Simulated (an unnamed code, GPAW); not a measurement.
## Ballistic transport through propane-1,3-diamine between two Cu chains, from relaxation to T(E)

Aim: the conductance of propane-1,3-diamine between two Cu chains after relaxation, and whether geometry, basis or functional moves it most.

Main program and level: GPAW 26.7.0 and the unnamed code; unnamed-code plane waves; relaxation of the junction with the lead ends held; PAW set soft_1, in the first sound run; inputs show where later runs differ.

Most raw output is cut from this account.

## (1) Starting point

The cell holds 27 atoms: 12 Cu, 10 H, 2 N and 3 C. Cell: a = 9.909 Å, b = 9.000 Å, c = 33.625 Å, α = 90.0°, β = 90.0°, γ = 90.0°. Regions: left lead, 6 atoms (6 Cu); channel, 15 atoms (10 H, 2 N and 3 C); right lead, 6 atoms (6 Cu). Vacuum lies along a and b. The structure is stacked along c, and the current runs across the ab planes.

## (2) Relaxation

Transmission follows bond lengths closely, so the atoms between the held lead ends are relaxed first, from a slightly shaken start that lets symmetry break.

Input file input.yaml:

```yaml
crystal:
  lattice:
    - [9.9086644763, 0.0, 0.0]
    - [0.0, 9.0, 0.0]
    - [0.0, 0.0, 33.6246939082]
  atoms:
    - { symbol: Cu, position: [0.5, 0.5, 0.0342010548] }
    - { symbol: Cu, position: [0.5, 0.5, 0.1026031645] }
    - { symbol: Cu, position: [0.5, 0.5, 0.1710052742] }
    - { symbol: Cu, position: [0.5, 0.5, 0.2394073838] }
    - { symbol: Cu, position: [0.5037980343, 0.5025896734, 0.3086703618] }
    - { symbol: Cu, position: [0.4967235391, 0.5028900579, 0.3760615699] }
    - { symbol: H, position: [0.3363098473, 0.4132703095, 0.4262177778] }
    - { symbol: H, position: [0.3330093686, 0.5888985418, 0.4255397401] }
    - { symbol: "N", position: [0.3932364476, 0.4995143101, 0.4269981754] }
    - { symbol: H, position: [0.5403712082, 0.4020190157, 0.4624222812] }
    - { symbol: H, position: [0.5474411984, 0.5937948719, 0.4619172176] }
    - { symbol: C, position: [0.4808395705, 0.5014427576, 0.4614260947] }
    - { symbol: H, position: [0.3291569309, 0.4051896468, 0.4979589426] }
    - { symbol: H, position: [0.328673777, 0.5930260756, 0.4998479018] }
    - { symbol: C, position: [0.3917481276, 0.5042446482, 0.5000509471] }
    - { symbol: C, position: [0.4838112534, 0.4965101359, 0.5378362055] }
    - { symbol: H, position: [0.5512234484, 0.5956708039, 0.5383994273] }
    - { symbol: H, position: [0.5483745235, 0.4017549841, 0.5366888315] }
    - { symbol: "N", position: [0.3996640176, 0.499098678, 0.5738942949] }
    - { symbol: H, position: [0.3392419979, 0.5955789356, 0.5726460617] }
    - { symbol: H, position: [0.3395029138, 0.4118714514, 0.5734598224] }
    - { symbol: Cu, position: [0.5018522959, 0.5004389767, 0.6243873367] }
    - { symbol: Cu, position: [0.5011868414, 0.4981245899, 0.6922858062] }
    - { symbol: Cu, position: [0.5, 0.5, 0.7605926162] }
    - { symbol: Cu, position: [0.5, 0.5, 0.8289947258] }
    - { symbol: Cu, position: [0.5, 0.5, 0.8973968355] }
    - { symbol: Cu, position: [0.5, 0.5, 0.9657989452] }
kpoints:
  mp_grid: { grid: [1, 1, 3] }
hamiltonian:
  xc: pbe
  pseudopotentials: { kind: paw, paw: { folder: soft_1 } }
scf:
  occupations: { method: fermi_dirac, width: 0.1 }
relax:
  f_tol: 0.03
  max_steps: 80
  constraints: [{ sites: [0, 1, 2, 3, 23, 24, 25, 26] }]
```

Started as:

```console
dft run input.yaml --threads 4 --pin off --max-ram 8192MiB --backend cpu --events-out ev --progress --plain --runs-dir out
```

It took 5.2 min on 4 threads of Intel Xeon Platinum 8488C (Sapphire Rapids), shared host; peak memory 4.1 GiB; 19 min of CPU time.

Relaxation path:

| step | energy less that of the first step (eV) | largest force component (eV/Å) |
| --- | --- | --- |
| 1 | 0.0000 | 3.6577 |
| 2 | -0.4913 | 1.1412 |
| 3 | -0.6693 | 0.3576 |
| 4 | -0.8076 | 0.7878 |
| 5 | -0.9382 | 0.5869 |
| 6 | -1.0045 | 0.1669 |
| 7 | -1.0143 | 0.2675 |
| 8 | -1.0212 | 0.0292 |
| 9 | -1.0212 | 0.0294 |
| 10 | -1.0258 | 0.0933 |
| 11 | -1.0343 | 0.1339 |
| 12 | -1.0399 | 0.0741 |
| 13 | -1.0419 | 0.0143 |
| 14 | -1.0419 | 0.0144 |
| 15 | -1.0423 | 0.0121 |
| 16 | -1.0427 | 0.0213 |

The atoms that moved most (Å):

| atom | dx | dy | dz | length |
| --- | --- | --- | --- | --- |
| Cu23 | 0.982 | -0.303 | 0.161 | 1.040 |
| Cu5 | 1.001 | 0.023 | -0.191 | 1.019 |
| H14 | 0.624 | 0.062 | 0.016 | 0.627 |
| H8 | 0.623 | 0.056 | -0.018 | 0.626 |
| N9 | 0.606 | 0.014 | -0.088 | 0.613 |
| C15 | 0.605 | -0.061 | -0.003 | 0.608 |
| H11 | 0.598 | -0.053 | -0.043 | 0.602 |
| H10 | 0.569 | -0.088 | -0.084 | 0.582 |

This step gave:

```
free energy         : -81161.6340 eV
smearing term TS    : 0.3788 eV
symmetry operations : 1
```

The relaxation lowered the energy of the cell by 1.04 eV.

## (3) Plane waves, PBE

A plane-wave run comes first: its basis does not favour the atoms, so it serves as the reference for the orbital bases.

This step: unnamed-code plane waves; Landauer transmission by layers, zero bias; PAW set soft_1 (unnamed code).

Input file input.yaml:

```yaml
crystal:
  lattice:
    - [9.9086644763, 0.0, 0.0]
    - [0.0, 9.0, 0.0]
    - [0.0, 0.0, 33.6246939082]
  atoms:
    - { symbol: Cu, position: [0.5, 0.5, 0.0342010548] }
    - { symbol: Cu, position: [0.5, 0.5, 0.1026031645] }
    - { symbol: Cu, position: [0.5, 0.5, 0.1710052742] }
    - { symbol: Cu, position: [0.5, 0.5, 0.2394073838] }
    - { symbol: Cu, position: [0.6048144733, 0.5051357813, 0.3029845821] }
    - { symbol: Cu, position: [0.5297035, 0.5010497694, 0.3678578556] }
    - { symbol: H, position: [0.3874199653, 0.4140893366, 0.4241885262] }
    - { symbol: H, position: [0.3959087867, 0.5951591568, 0.4250000247] }
    - { symbol: "N", position: [0.4543987844, 0.5010747193, 0.4243856959] }
    - { symbol: H, position: [0.5978221284, 0.3922776536, 0.459936397] }
    - { symbol: H, position: [0.6078317588, 0.5878713704, 0.4606314742] }
    - { symbol: C, position: [0.5369185969, 0.4940978012, 0.4614653135] }
    - { symbol: H, position: [0.3807775246, 0.4040085611, 0.4995340671] }
    - { symbol: H, position: [0.391615667, 0.5999594384, 0.5003344444] }
    - { symbol: C, position: [0.4528008293, 0.4975196636, 0.4999554058] }
    - { symbol: C, position: [0.536395975, 0.4896928607, 0.5385002053] }
    - { symbol: H, position: [0.6080135065, 0.5826676497, 0.5400709555] }
    - { symbol: H, position: [0.5964900014, 0.3871760227, 0.5393679515] }
    - { symbol: "N", position: [0.4534286102, 0.4937493204, 0.5755233347] }
    - { symbol: H, position: [0.3965790613, 0.5890725602, 0.5756864872] }
    - { symbol: H, position: [0.3849702966, 0.4082090211, 0.5748512248] }
    - { symbol: Cu, position: [0.5273933172, 0.4833077842, 0.6321456803] }
    - { symbol: Cu, position: [0.6002418994, 0.4644211383, 0.6970632195] }
    - { symbol: Cu, position: [0.5, 0.5, 0.7605926162] }
    - { symbol: Cu, position: [0.5, 0.5, 0.8289947258] }
    - { symbol: Cu, position: [0.5, 0.5, 0.8973968355] }
    - { symbol: Cu, position: [0.5, 0.5, 0.9657989452] }
kpoints:
  mp_grid: { grid: [1, 1, 3] }
hamiltonian:
  xc: pbe
  pseudopotentials: { kind: paw, paw: { folder: soft_1 } }
scf:
  occupations: { method: fermi_dirac, width: 0.1 }
output:
  transmission:
    leads: [[0, 1]]
    e_range: [-2, 2]
    de: 0.025
    kmesh: [1, 1]
    reduced_basis: true
  write_potential: true
  write_density: true
  volumetric_format: npy
```

Run time: 4.9 min. Hardware: 4 threads; peak memory 4.1 GiB.

This step gave:

| Property | Result |
| --- | --- |
| free energy | -81161.6339 eV |
| lead level | 0 eV from the Fermi level |
| transmission at the Fermi level (one spin) | 0.001002 |
| open channels of the lead at the Fermi level (one spin) | 1 |
| step of the potential along the lead | 34.1 meV |
| offset of the lead | 0 Å |
| filling of the lead less its bulk value, in size | 151.1 meV |
| conductance | 0.001005 G₀ |

One spin. The transmission, zone mean by energy, zero at the Fermi level:

energy (eV), log10 transmission, zone mean and a bar from the least value:
```
   -2.000       -1.2 ##################
   -1.900       -2.0 ##########
   -1.800       -1.8 ############
   -1.700       -1.9 ###########
   -1.600       -2.1 #########
   -1.500       -2.4 ######
   -1.400       -2.2 ########
   -1.300       -2.0 ##########
   -1.200       -2.0 ###########
   -1.100       -1.7 #############
   -1.000       -1.7 #############
   -0.900       -2.6 ####
   -0.800       -2.3 #######
   -0.700       -2.5 #####
   -0.600       -2.7 ###
   -0.500       -2.8 ##
   -0.400       -2.9 #
   -0.300       -2.9 #
   -0.200       -2.9 #
   -0.100       -3.0 
    0.000       -3.0 
    0.100       -3.0 
    0.200       -3.0 
    0.300       -3.0 
    0.400       -3.0 
    0.500       -2.9 #
    0.600       -2.8 ##
    0.700       -2.7 ###
    0.800       -2.6 ####
    0.900       -2.4 #######
    1.000       -2.1 #########
    1.100       -1.7 #############
    1.200       -1.2 ##################
    1.300       -0.5 #########################
    1.400        0.0 ##############################
    1.500       -0.2 #############################
    1.600       -0.2 ############################
    1.700       -0.2 ############################
    1.800       -0.1 #############################
    1.900        0.0 ##############################
    2.000        0.0 ##############################
```

One spin. Table of open channels, zone mean by energy, zero at the Fermi level:

| energy (eV) | open channels, zone mean |
| --- | --- |
| -2.000 | 1 |
| -1.900 | 1 |
| -1.800 | 3 |
| -1.700 | 3 |
| -1.600 | 3 |
| -1.500 | 3 |
| -1.400 | 3 |
| -1.300 | 3 |
| -1.200 | 3 |
| -1.100 | 4 |
| -1.000 | 4 |
| -0.900 | 6 |
| -0.800 | 6 |
| -0.700 | 6 |
| -0.600 | 6 |
| -0.500 | 4 |
| -0.400 | 4 |
| -0.300 | 4 |
| -0.200 | 3 |
| -0.100 | 1 |
| 0.000 | 1 |
| 0.100 | 1 |
| 0.200 | 1 |
| 0.300 | 1 |
| 0.400 | 1 |
| 0.500 | 1 |
| 0.600 | 1 |
| 0.700 | 1 |
| 0.800 | 1 |
| 0.900 | 1 |
| 1.000 | 1 |
| 1.100 | 1 |
| 1.200 | 1 |
| 1.300 | 1 |
| 1.400 | 1 |
| 1.500 | 1 |
| 1.600 | 1 |
| 1.700 | 1 |
| 1.800 | 1 |
| 1.900 | 1 |
| 2.000 | 1 |

Crystal 0, spin -, k parallel (0, 0); distinct values, listed up to 1.5 1/Å. The Im kz of the slowest decaying states by energy, zero at the Fermi level:

| energy (eV) | decay 1 (Å⁻¹) | decay 2 (Å⁻¹) | decay 3 (Å⁻¹) | decay 4 (Å⁻¹) |
| --- | --- | --- | --- | --- |
| -2.0000 | 0.327 | 0.328 | 0.662 | 1.10 |
| -1.7500 | 0.560 | 1.00 | 1.01 | 1.27 |
| -1.5000 | 0.429 | 0.875 | 0.876 | 1.25 |
| -1.2500 | 0.215 | 0.682 | 0.683 | 1.23 |
| -1.0000 | 0.259 | 0.260 | 1.21 | 1.22 |
| -0.7500 | 1.18 | 1.20 | 1.20 | 1.32 |
| -0.5000 | 0.422 | 1.16 | 1.18 | 1.18 |
| -0.2500 | 0.747 | 1.14 | 1.15 | 1.16 |
| 0.0000 | 0.221 | 0.221 | 0.335 | 0.926 |
| 0.2500 | 0.316 | 0.316 | 0.470 | 1.05 |
| 0.5000 | 0.369 | 0.370 | 0.568 | 1.05 |
| 0.7500 | 0.400 | 0.401 | 0.646 | 1.02 |
| 1.0000 | 0.414 | 0.416 | 0.711 | 0.986 |
| 1.2500 | 0.416 | 0.418 | 0.766 | 0.951 |
| 1.5000 | 0.406 | 0.408 | 0.814 | 0.914 |
| 1.7500 | 0.385 | 0.388 | 0.856 | 0.876 |
| 2.0000 | 0.352 | 0.357 | 0.836 | 0.894 |

Crystal 0, spin -, k parallel (0, 0). Table of Re kz of states that move upwards by energy, zero at the Fermi level:

| energy (eV) | channel 1 (Å⁻¹) | channel 2 (Å⁻¹) | channel 3 (Å⁻¹) | channel 4 (Å⁻¹) | channel 5 (Å⁻¹) | channel 6 (Å⁻¹) |
| --- | --- | --- | --- | --- | --- | --- |
| -2.000 | 0.573 | - | - | - | - | - |
| -1.800 | -1.24 | -1.24 | 0.618 | - | - | - |
| -1.600 | -0.985 | -0.984 | 0.663 | - | - | - |
| -1.400 | -0.834 | -0.834 | 0.709 | - | - | - |
| -1.200 | -0.711 | -0.710 | 0.758 | - | - | - |
| -1.000 | -0.599 | -0.599 | 0.309 | 0.815 | - | - |
| -0.800 | -0.492 | -0.492 | 0.457 | 0.633 | 0.633 | 0.883 |
| -0.600 | -0.383 | -0.383 | 0.562 | 0.973 | 1.25 | 1.25 |
| -0.400 | -0.261 | -0.261 | 0.642 | 1.10 | - | - |
| -0.200 | -0.0621 | -0.0595 | 0.705 | - | - | - |
| 0.000 | 0.755 | - | - | - | - | - |
| 0.200 | 0.798 | - | - | - | - | - |
| 0.400 | 0.835 | - | - | - | - | - |
| 0.600 | 0.869 | - | - | - | - | - |
| 0.800 | 0.900 | - | - | - | - | - |
| 1.000 | 0.929 | - | - | - | - | - |
| 1.200 | 0.957 | - | - | - | - | - |
| 1.400 | 0.984 | - | - | - | - | - |
| 1.600 | 1.01 | - | - | - | - | - |
| 1.800 | 1.04 | - | - | - | - | - |
| 2.000 | 1.06 | - | - | - | - | - |

The electrostatic potential energy of an electron (with the applied field's), less the Fermi level, planar mean oscillates, so the rows of the table below give means over windows of 2 Å about each position, cut where the curve ends. Its first 14 maxima inside the range that stand out by 2 % of the span (Å: eV): 2.2: 4.85, 4.6: 4.76, 6.9: 4.65, 9.1: 4.18, 11.2: 3.84, 13.3: 2.78, 14.8: 1.68, 16.1: 1.66, 17.5: 1.66, 18.7: 1.67, 20.3: 2.78, 22.4: 3.84, 24.5: 4.18, 26.8: 4.65. Its first 14 minima: 1.2: 3.53, 3.4: 3.49, 5.8: 3.42, 8.1: 3.14, 10.2: 2.81, 12.4: 2.05, 14.3: 1.14, 15.5: 0.824, 16.7: 0.802, 18.1: 0.823, 19.3: 1.14, 21.2: 2.05, 23.5: 2.81, 25.6: 3.14.

Table of electrostatic potential energy of an electron (with the applied field's), less the Fermi level, planar mean by z; means over each step:

| z (Å) | electrostatic potential energy of an electron (with the applied field's), less the Fermi level, planar mean (eV) |
| --- | --- |
| 0 | 4.34 |
| 2 | 4.30 |
| 4 | 4.16 |
| 6 | 4.02 |
| 8 | 3.76 |
| 10 | 3.43 |
| 12 | 2.86 |
| 14 | 1.96 |
| 16 | 1.19 |
| 18 | 1.33 |
| 20 | 2.09 |
| 22 | 3.09 |
| 24 | 3.52 |
| 26 | 3.88 |
| 28 | 4.03 |
| 30 | 4.11 |
| 32 | 4.21 |

The valence density, planar mean oscillates, so the rows of the table below give means over windows of 1 Å about each position, cut where the curve ends. Its first 14 maxima inside the range that stand out by 2 % of the span (Å: e/Å³): 1.2: 0.306, 3.4: 0.311, 5.7: 0.298, 8.1: 0.311, 10.2: 0.311, 12.4: 0.309, 14.3: 0.0759, 15.5: 0.0632, 16.7: 0.0625, 18.1: 0.0632, 19.3: 0.0761, 21.2: 0.309, 23.5: 0.311, 25.6: 0.311. Its first 14 minima: 2.2: 0.0121, 4.6: 0.0117, 6.9: 0.0123, 9.1: 0.0133, 11.4: 0.0150, 13.3: 0.0161, 14.9: 0.0439, 16.1: 0.0405, 17.5: 0.0404, 18.7: 0.0440, 20.3: 0.0160, 22.3: 0.0150, 24.5: 0.0133, 26.8: 0.0123.

The valence density, planar mean by z; means over each step:

| z (Å) | valence density, planar mean (e/Å³) |
| --- | --- |
| 0 | 0.0170 |
| 1 | 0.177 |
| 2 | 0.0300 |
| 3 | 0.118 |
| 4 | 0.0911 |
| 5 | 0.0446 |
| 6 | 0.164 |
| 7 | 0.0186 |
| 8 | 0.183 |
| 9 | 0.0244 |
| 10 | 0.173 |
| 11 | 0.0377 |
| 12 | 0.140 |
| 13 | 0.0718 |
| 14 | 0.0544 |
| 15 | 0.0533 |
| 16 | 0.0490 |
| 17 | 0.0530 |
| 18 | 0.0537 |
| 19 | 0.0594 |
| 20 | 0.0337 |
| 21 | 0.164 |
| 22 | 0.0473 |
| 23 | 0.123 |
| 24 | 0.0888 |
| 25 | 0.0853 |
| 26 | 0.125 |
| 27 | 0.0278 |
| 28 | 0.179 |
| 29 | 0.0170 |
| 30 | 0.174 |
| 31 | 0.0332 |
| 32 | 0.112 |
| 33 | 0.0999 |

The largest of the program's own error estimates on the conductance is 11 %. T at the Fermi level is 0.00100; the potential still steps by 34.1 meV from one lead period to the next, more than the program accepts for a lead, so the cell is too short for a firm reference, and the program's own error estimates apply.

[end of part 1 of 3]

[Logs are printed without paths, hosts, clocks, repeated set-up lines and the standing remarks that a program may print on its own settings, such as how far it seeks lower states.]

[Hosts, paths, dates, database ids (printed as entryN), source tags and the programs' standing remarks are cut or masked in the printed files.]
